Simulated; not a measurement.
# Y on Al(100): change of the work function

Wanted: Δφ(θ) for Y/Al(100), starting from the hollow site.

Calculated with an electronic-structure code; plane-wave DFT, PBE, built-in PAW, in the first sound run; inputs show where later runs differ.

**1. Set-up**

The cell holds 4 atoms: 4 Al. Cell: a = 2.864 Å, b = 2.864 Å, c = 24.075 Å, α = 90.0°, β = 90.0°, γ = 90.0°. Vacuum lies along c.

**2. The clean slab**

The bare slab comes first, as the zero from which every change is counted. The two lowest layers are held at bulk places and the upper ones relax. The dipole correction removes the false field that a one-sided slab makes across the periodic vacuum, so each face gets a flat vacuum level of its own.

input.yaml reads:

```yaml
crystal:
  lattice:
    - [2.8637824638, 0.0, 0.0]
    - [0.0, 2.8637824638, 0.0]
    - [0.0, 0.0, 24.075]
  atoms:
    - { symbol: Al, position: [0.5, 0.5, 0.3738317757] }
    - { symbol: Al, position: [0.0, 0.0, 0.4579439252] }
    - { symbol: Al, position: [0.5, 0.5, 0.5420560748] }
    - { symbol: Al, position: [0.0, 0.0, 0.6261682243] }
kpoints:
  mp_grid: { grid: [10, 10, 1] }
hamiltonian:
  xc: pbe
scf:
  occupations: { method: fermi_dirac, width: 0.1 }
  convergence: { dr2_threshold: 1.0e-08 }
efield:
  axis: 3
  dipole_correction: true
  ramp_position: 0.97
  ramp_width: 0.06
relax:
  f_tol: 0.02
  max_steps: 60
  constraints: [{ sites: [0, 1] }]
output:
  write_potential: true
  write_density: true
  volumetric_format: npy
```

Launch:

```sh
dft run input.yaml --threads 4 --pin off --max-ram 6144MiB --backend cpu --events-out ev --progress --plain --runs-dir out
```

Numbers of over 12 decimals in the logs are rounded to 6 here.

The program printed:

```text
Engine: dft, x86_64-unknown-linux-gnu
Pseudopotentials: kind: paw
Pseudopotential: Al, paw, valence charge 3, recommended cutoff 420 eV (normal), Al.paw
Functional definition: PBE
  parameter kappa = 0.804
  parameter beta = 0.066725
  exchange = pbe_x(kappa = kappa, mu = beta*pi^2/3)
  correlation = pbe_c(beta = beta)
Crystal: 4 atoms, lattice volume = 197.445 Å³
Basis set: ecut = 420 eV, 3877 PW (Γ), exchange–correlation on 40×40×324 points (8 copies of the dense FFT grid, shifted against one another)
Bands: 10, of which v1, the nominal top of the filled ones, is band 6 counted from 1 (5 counted from 0)
Symmetry: 8 space group operations
k-points: 21 of 100
Non-local potential: Al, projectors of the file, l = 0: 2, l = 1: 2, l = 2: 1
PAW form: soft (Blöchl's): semilocal exchange-correlation on the pseudo side does not see the compensation charge
PAW one-centre angular grid: Al, 110 points (default); XC on 64 Gauss nodes
Initial density: superposition of atomic densities (neutral atoms: chi_scale 0, normalization atom), corrected by the library's trained network
Initial wavefunctions: pseudopotential atomic-orbital guess
Functional: x = pbe(κ = 0.804, μ = 0.219515), c = pbe(β = 0.066725)
SCF iter   1: F=—  HF=-2149.024311 eV  |F-HF|=—  |Δ(HF+E_count)|=         —  Δρ=1.17e-3  dr2=6.88e-3  ethr=1.77e-3  p=0.000 e·Å  D=5.96e-14 V/Å  ΔV_dip=-0.00 eV  dr2_dipole=2.56e-11  V_vac-E_F(+/−)=4.18/4.18 eV  ⟨swp⟩=8.0  Hψ=1869  notcnv=0
efield: sawtooth ramp at fractional position 0.9700 (set: `efield.ramp_position`, or a place that a band, a saddle search or an elastic batch's reference lends), width 0.0600; the density the first Hamiltonian is built on has a dipole p = 0.000 e·Å; the dipole correction subtracts the counter field D = 5.96e-14 V/Å, which shifts the + side's vacuum level by -0.00 eV against the − side's; the planar-averaged density in the ramp window peaks in size at 7.4e-6 e/Å³
preconditioner: auto → LDOS  [metal: Δε(μ)=0.082 eV  Ē_g=6.208 eV  σ=0.100 eV  W_gap=0.20  n_scr=12 (ndim 8)  ℏωp=9.2 eV  f_vac=0.539  D(μ)=2.20/eV (n_scr^D=10)  β→1.0]
SCF iter   2: F=—  HF=-2149.023751 eV  |F-HF|=—  |Δ(HF+E_count)|=   5.60e-4  Δρ=3.01e-4  dr2=2.23e-4  ethr=5.73e-5  p=0.000 e·Å  D=1.54e-5 V/Å  ΔV_dip=-0.00 eV  dr2_dipole=4.70e-10  V_vac-E_F(+/−)=4.35/4.35 eV  ⟨swp⟩=2.4  Hψ=510  notcnv=0
SCF iter   3: F=—  HF=-2149.023943 eV  |F-HF|=—  |Δ(HF+E_count)|=   1.92e-4  Δρ=9.38e-5  dr2=6.22e-5  ethr=1.86e-6  p=0.000 e·Å  D=9.14e-7 V/Å  ΔV_dip=-0.00 eV  dr2_dipole=3.97e-13  V_vac-E_F(+/−)=4.35/4.35 eV  ⟨swp⟩=2.4  Hψ=387  notcnv=0
SCF iter   4: F=—  HF=-2149.024117 eV  |F-HF|=—  |Δ(HF+E_count)|=   1.74e-4  Δρ=2.94e-5  dr2=1.97e-6  ethr=5.18e-7  p=0.000 e·Å  D=1.50e-6 V/Å  ΔV_dip=-0.00 eV  dr2_dipole=3.69e-11  V_vac-E_F(+/−)=4.35/4.35 eV  ⟨swp⟩=2.6  Hψ=340  notcnv=0
SCF iter   5: F=—  HF=-2149.024120 eV  |F-HF|=—  |Δ(HF+E_count)|=   3.12e-6  Δρ=4.03e-6  dr2=7.97e-8  ethr=1.64e-8  p=0.000 e·Å  D=4.33e-7 V/Å  ΔV_dip=-0.00 eV  dr2_dipole=1.50e-12  V_vac-E_F(+/−)=4.35/4.35 eV  ⟨swp⟩=2.5  Hψ=384  notcnv=0
SCF iter   6: F=-2149.024120 eV  HF=-2149.024120 eV  |F-HF|=6.93e-9  |Δ(HF+E_count)|=   8.31e-8  Δρ=5.83e-7  dr2=2.90e-9  ethr=8.33e-11  p=-0.000 e·Å  D=-4.78e-8 V/Å  ΔV_dip=0.00 eV  dr2_dipole=2.63e-13  V_vac-E_F(+/−)=4.34/4.34 eV  ⟨swp⟩=10.0  Hψ=1477  notcnv=0
SCF 1 converged in 6 iterations: F = -2149.024120 eV  dr2 = 2.90e-9
  greatest PAW one-centre occupation: 0.476 electrons in one spin orbital (limit 2), on the Al atom at site 0 (counted from 0), in its partial waves of l = 0
relax step   1: F+E_penalty+E_count = -2149.02412048 eV  Δ(F+E_penalty+E_count) = +0.000e0 eV  max|allowed force component| = 1.720e-1 eV/Å  Δτ_max = 0.0000 Å  (6 SCF iters, accepted)
Initial density: handed on by an earlier stage of this run
Initial wavefunctions: those handed on with the density
iter 1 solved again at ethr=9.27e-4 eV; its pass at ethr=3.10e-3 eV (dr2=1.11e-1 eV) is discarded
SCF iter   1: F=—  HF=-2149.049538 eV  |F-HF|=—  |Δ(HF+E_count)|=         —  Δρ=2.50e-3  dr2=1.04e-1  ethr=9.27e-4  p=-0.000 e·Å  D=-5.58e-8 V/Å  ΔV_dip=0.00 eV  dr2_dipole=1.41e-2  V_vac-E_F(+/−)=4.34/4.34 eV  ⟨swp⟩=1.3  Hψ=1606  notcnv=0
efield: sawtooth ramp at fractional position 0.9700 (set: `efield.ramp_position`, or a place that a band, a saddle search or an elastic batch's reference lends), width 0.0600; the density the first Hamiltonian is built on has a dipole p = -0.000 e·Å; the dipole correction subtracts the counter field D = -5.58e-8 V/Å, which shifts the + side's vacuum level by +0.00 eV against the − side's; the planar-averaged density in the ramp window peaks in size at 1.1e-7 e/Å³
preconditioner: auto → LDOS  [metal: Δε(μ)=0.106 eV  Ē_g=6.100 eV  σ=0.100 eV  W_gap=0.25  n_scr=12 (ndim 8)  ℏωp=9.2 eV  f_vac=0.527  D(μ)=2.23/eV (n_scr^D=10)  β→1.0]
SCF iter   2: F=—  HF=-2149.038887 eV  |F-HF|=—  |Δ(HF+E_count)|=   1.07e-2  Δρ=7.61e-4  dr2=1.54e-2  ethr=8.68e-4  p=0.001 e·Å  D=5.53e-4 V/Å  ΔV_dip=-0.01 eV  dr2_dipole=4.23e-3  V_vac-E_F(+/−)=4.33/4.34 eV  ⟨swp⟩=1.9  Hψ=258  notcnv=0
SCF iter   3: F=—  HF=-2149.038248 eV  |F-HF|=—  |Δ(HF+E_count)|=   6.39e-4  Δρ=2.45e-4  dr2=3.33e-4  ethr=1.28e-4  p=0.001 e·Å  D=9.29e-4 V/Å  ΔV_dip=-0.02 eV  dr2_dipole=3.91e-5  V_vac-E_F(+/−)=4.31/4.33 eV  ⟨swp⟩=1.9  Hψ=298  notcnv=0
SCF iter   4: F=—  HF=-2149.038312 eV  |F-HF|=—  |Δ(HF+E_count)|=   6.35e-5  Δρ=5.07e-5  dr2=4.31e-5  ethr=2.78e-6  p=0.001 e·Å  D=7.18e-4 V/Å  ΔV_dip=-0.02 eV  dr2_dipole=1.95e-6  V_vac-E_F(+/−)=4.31/4.32 eV  ⟨swp⟩=2.3  Hψ=358  notcnv=0
SCF iter   5: F=—  HF=-2149.038507 eV  |F-HF|=—  |Δ(HF+E_count)|=   1.95e-4  Δρ=1.29e-5  dr2=3.67e-6  ethr=3.59e-7  p=0.001 e·Å  D=8.74e-4 V/Å  ΔV_dip=-0.02 eV  dr2_dipole=7.27e-7  V_vac-E_F(+/−)=4.30/4.33 eV  ⟨swp⟩=2.0  Hψ=299  notcnv=0
SCF iter   6: F=—  HF=-2149.038507 eV  |F-HF|=—  |Δ(HF+E_count)|=   3.72e-8  Δρ=2.55e-6  dr2=1.16e-7  ethr=3.06e-8  p=0.001 e·Å  D=9.04e-4 V/Å  ΔV_dip=-0.02 eV  dr2_dipole=2.42e-8  V_vac-E_F(+/−)=4.30/4.32 eV  ⟨swp⟩=1.7  Hψ=266  notcnv=0
SCF iter   7: F=-2149.038507 eV  HF=-2149.038507 eV  |F-HF|=3.65e-9  |Δ(HF+E_count)|=   5.32e-8  Δρ=6.84e-7  dr2=2.93e-9  ethr=8.33e-11  p=0.001 e·Å  D=9.18e-4 V/Å  ΔV_dip=-0.02 eV  dr2_dipole=3.64e-11  V_vac-E_F(+/−)=4.30/4.32 eV  ⟨swp⟩=9.9  Hψ=1462  notcnv=0
SCF 2 converged in 7 iterations: F = -2149.038507 eV  dr2 = 2.93e-9
  greatest PAW one-centre occupation: 0.478 electrons in one spin orbital (limit 2), on the Al atom at site 3 (counted from 0), in its partial waves of l = 0
relax step   2: F+E_penalty+E_count = -2149.03850683 eV  Δ(F+E_penalty+E_count) = -1.439e-2 eV  max|allowed force component| = 6.225e-2 eV/Å  Δτ_max = 0.1950 Å  (7 SCF iters, accepted)
SCF iter   1: F=—  HF=-2149.042203 eV  |F-HF|=—  |Δ(HF+E_count)|=         —  Δρ=7.85e-4  dr2=9.68e-3  ethr=9.80e-4  p=0.001 e·Å  D=9.18e-4 V/Å  ΔV_dip=-0.02 eV  dr2_dipole=1.86e-3  V_vac-E_F(+/−)=4.30/4.32 eV  ⟨swp⟩=3.7  Hψ=921  notcnv=0
efield: sawtooth ramp at fractional position 0.9700 (set: `efield.ramp_position`, or a place that a band, a saddle search or an elastic batch's reference lends), width 0.0600; the density the first Hamiltonian is built on has a dipole p = 0.001 e·Å; the dipole correction subtracts the counter field D = 9.18e-4 V/Å, which shifts the + side's vacuum level by -0.02 eV against the − side's; the planar-averaged density in the ramp window peaks in size at 7.4e-8 e/Å³
preconditioner: auto → LDOS  [metal: Δε(μ)=0.147 eV  Ē_g=6.146 eV  σ=0.100 eV  W_gap=0.33  n_scr=12 (ndim 8)  ℏωp=9.2 eV  f_vac=0.533  D(μ)=2.19/eV (n_scr^D=10)  β→1.0]
SCF iter   2: F=—  HF=-2149.040948 eV  |F-HF|=—  |Δ(HF+E_count)|=   1.26e-3  Δρ=2.24e-4  dr2=8.62e-4  ethr=8.07e-5  p=0.001 e·Å  D=8.33e-4 V/Å  ΔV_dip=-0.02 eV  dr2_dipole=1.53e-4  V_vac-E_F(+/−)=4.31/4.33 eV  ⟨swp⟩=2.3  Hψ=465  notcnv=0
SCF iter   3: F=—  HF=-2149.040915 eV  |F-HF|=—  |Δ(HF+E_count)|=   3.35e-5  Δρ=6.24e-5  dr2=2.47e-5  ethr=7.18e-6  p=0.001 e·Å  D=5.61e-4 V/Å  ΔV_dip=-0.01 eV  dr2_dipole=1.76e-6  V_vac-E_F(+/−)=4.31/4.33 eV  ⟨swp⟩=1.9  Hψ=295  notcnv=0
SCF iter   4: F=—  HF=-2149.041098 eV  |F-HF|=—  |Δ(HF+E_count)|=   1.83e-4  Δρ=1.32e-5  dr2=1.63e-6  ethr=2.06e-7  p=0.001 e·Å  D=6.55e-4 V/Å  ΔV_dip=-0.02 eV  dr2_dipole=1.35e-8  V_vac-E_F(+/−)=4.31/4.33 eV  ⟨swp⟩=2.4  Hψ=351  notcnv=0
SCF iter   5: F=—  HF=-2149.041096 eV  |F-HF|=—  |Δ(HF+E_count)|=   1.23e-6  Δρ=3.47e-6  dr2=9.31e-8  ethr=1.36e-8  p=0.001 e·Å  D=6.42e-4 V/Å  ΔV_dip=-0.02 eV  dr2_dipole=6.06e-9  V_vac-E_F(+/−)=4.32/4.33 eV  ⟨swp⟩=2.5  Hψ=339  notcnv=0
SCF iter   6: F=-2149.041096 eV  HF=-2149.041096 eV  |F-HF|=7.29e-9  |Δ(HF+E_count)|=   5.72e-8  Δρ=7.82e-7  dr2=3.15e-9  ethr=8.33e-11  p=0.001 e·Å  D=6.39e-4 V/Å  ΔV_dip=-0.02 eV  dr2_dipole=4.65e-11  V_vac-E_F(+/−)=4.32/4.33 eV  ⟨swp⟩=9.5  Hψ=1429  notcnv=0
SCF 3 converged in 6 iterations: F = -2149.041096 eV  dr2 = 3.15e-9
relax step   3: F+E_penalty+E_count = -2149.04109648 eV  Δ(F+E_penalty+E_count) = -2.590e-3 eV  max|allowed force component| = 1.518e-2 eV/Å  Δτ_max = 0.0640 Å  (6 SCF iters, accepted)
NSCF: frozen V_eff on 21 k-points
the search or the solves at the SCF's close seem to have found levels that the self-consistency loop had missed (the run counts 1). By its estimate they hold under 1e-12 electrons; where the run keeps them, the occupations were computed again with them
WARN: The output density's exchange-correlation potential varies sharply where the density is thin. Do not read a vacuum level from v_tot or v_xc, or from such a field of the output density. On a cell that repeats whose density bears no net charge and no dipole along the vacuum's axis use v_es (v_loc + v_h of the components); under efield.dipole_correction with no amplitude use v_es + v_field, which holds any externa [...]
SCF converged after 6 iterations
Free energy (F): -2149.041096 eV
Harris-Foulkes:  -2149.041096 eV  (|F-HF|=7.29e-9)
Internal energy: -2148.971543 eV  (E = F + TS)
E sigma→0 (E₀):  -2149.006320 eV
Entropy (-TS):   -0.069553 eV (-17.388 meV/atom)
Fermi energy:    -0.159495 eV
Dipole field:    D = 0.000648 V/Å  (p = 0.000708 e·Å, saw-weighted, corrected)
Work function:   Φ+ = 4.3154 eV   Φ− = 4.3310 eV
Levels:          The Fermi level and band energies are counted from a zero that moves with the ramp; work functions are not
--- Per-component energies (eV) ---
  E_band       = -49.959346
  E_kinetic    = 84.921119
  E_local      = -2702.669801  (includes V_loc(G=0)·N_el)
  E_nonlocal   = 41.869472
  E_hartree    = 1325.791539
  E_xc         = -155.529253
  E_vxc        = -111.249436  (∫ρ·V_xc dr)
  E_paw        = -1869.047449  (= ΣΔE_a)
  E_vpaw       = -14.412949  (= ΣTr[D̂ρ^β])
  E_aug_tail   = -0.000008  (compensation charges beyond the density's cutoff)
  E_efield     = 0.000000  (sawtooth field / dipole correction)
  E_vefield    = -0.000410  (∫n·V_field dr)
  E_ewald      = 1125.692839
  E_smearing   = -0.069553  (= −TS)
  E_closure    = 0.000000  (closes the sum)
  Σ components = -2149.041096   (vs F -2149.041096, Δ=0.00e0)
--- Forces (eV/Å), atoms counted from 1 ---
  atom   1  Al    -0.00000000     0.00000000    -0.15943948
  atom   2  Al     0.00000000     0.00000000     0.13715307
  atom   3  Al    -0.00000000     0.00000000     0.01517797
  atom   4  Al    -0.00000000     0.00000000     0.00710662
  max |Σ_I F_I| component: 1.83e-6 eV/Å
--- Band table (eV; the first three rows and the last of 21) ---
  k-point 0: bands = ["-10.6376", "-9.3450", "-7.2131", "-4.4968", "-2.1719", "1.1678", "3.2419", "4.1184", "4.3728", "5.6490"]
  k-point 1: bands = ["-10.4577", "-9.1665", "-7.0365", "-4.3210", "-2.0045", "1.3310", "3.1663", "3.4145", "4.2998", "4.3254"]
  k-point 2: bands = ["-9.9196", "-8.6325", "-6.5080", "-3.7958", "-1.5046", "0.4087", "1.6347", "1.8723", "3.6938", "3.9629"]
  k-point 20: bands = ["-2.4891", "-2.4891", "-1.3042", "-1.3042", "-1.1920", "-1.1471", "0.1437", "0.1840", "0.7076", "0.7076"]
--- Relaxed structure (3 steps of the walk, 3 accepted, 0 SCFs on fresh bases) ---
  F+E_penalty+E_count = -2149.04109648 eV   max|allowed force component| = 1.518e-2 eV/Å
  atoms:
    - { symbol: Al, position: [0.5, 0.5, 0.373832] }
    - { symbol: Al, position: [0.0, 0.0, 0.457944] }
    - { symbol: Al, position: [0.5, 0.5, 0.545374] }
    - { symbol: Al, position: [0, 0.0, 0.631610] }
```

Run time: 3 s. Hardware: 4 threads of AMD EPYC 7R43, shared host; peak memory 0.44 GiB; 10 s of CPU time.

The steps of the relaxation:

| step | energy less that of the first step (eV) | largest force component (eV/Å) |
| --- | --- | --- |
| 1 | 0.0000 | 0.1720 |
| 2 | -0.0144 | 0.0623 |
| 3 | -0.0170 | 0.0152 |

The run keeps the 8 symmetry operations that it works with, so distortions that break them were not tested.

The atoms that moved most (Å):

| atom | dx | dy | dz | length |
| --- | --- | --- | --- | --- |
| Al4 | 0.000 | 0.000 | 0.131 | 0.131 |
| Al3 | 0.000 | 0.000 | 0.080 | 0.080 |

The relaxed structure:

```xyz
4
Lattice="2.8638 0.0000 0.0000 0.0000 2.8638 0.0000 0.0000 0.0000 24.0750" Properties=species:S:1:pos:R:3
Al    1.4319    1.4319    9.0000
Al    0.0000    0.0000   11.0250
Al    1.4319    1.4319   13.1299
Al    0.0000    0.0000   15.2060
```

This step gave:

| Property | Result |
| --- | --- |
| energy at zero smearing | -2149.0063 eV |
| work function, upper face | 4.315 eV |
| dipole along the normal | 7.08e-4 e·Å |

Running mean over 2.025 Å of the planar mean; the ramp of the sawtooth is left out. Electron's electrostatic potential energy less the Fermi level against z:

| z (Å) | electron's electrostatic potential energy less the Fermi level (eV) |
| --- | --- |
| 3.0 | 4.33 |
| 3.5 | 4.33 |
| 4.0 | 4.33 |
| 4.5 | 4.33 |
| 5.0 | 4.33 |
| 5.5 | 4.31 |
| 6.0 | 4.27 |
| 6.5 | 4.10 |
| 7.0 | 3.54 |
| 7.5 | 1.92 |
| 8.0 | -0.456 |
| 8.5 | -2.75 |
| 9.0 | -4.11 |
| 9.5 | -4.47 |
| 10.0 | -4.56 |
| 10.5 | -4.61 |
| 11.0 | -4.57 |
| 11.5 | -4.38 |
| 12.0 | -4.31 |
| 12.5 | -4.32 |
| 13.0 | -4.47 |
| 13.5 | -4.44 |
| 14.0 | -4.35 |
| 14.5 | -4.29 |
| 15.0 | -4.21 |
| 15.5 | -3.45 |
| 16.0 | -1.43 |
| 16.5 | 0.971 |
| 17.0 | 3.03 |
| 17.5 | 3.93 |
| 18.0 | 4.21 |
| 18.5 | 4.29 |
| 19.0 | 4.31 |
| 19.5 | 4.31 |
| 20.0 | 4.31 |
| 20.5 | 4.32 |
| 21.0 | 4.32 |

The relaxation took 3 steps and lowered the energy by 0.017 eV; the largest force on the free atoms ends at 0.015 eV/Å.

The work function of the upper face is 4.32 eV.

(Part 1 of 5 ends here.)

[Logs are printed without paths, hosts, clocks, repeated set-up lines and the standing remarks that a program may print on its own settings, such as how far it seeks lower states.]

[Hosts, paths, dates, database ids (printed as entryN), source tags and the programs' standing remarks are cut or masked in the printed files.]

[Maps of the electrostatic potential energy from the program leave out the sawtooth potential of an applied field or a dipole correction, so their vacuum need not be flat; planar profiles and work functions include it.]
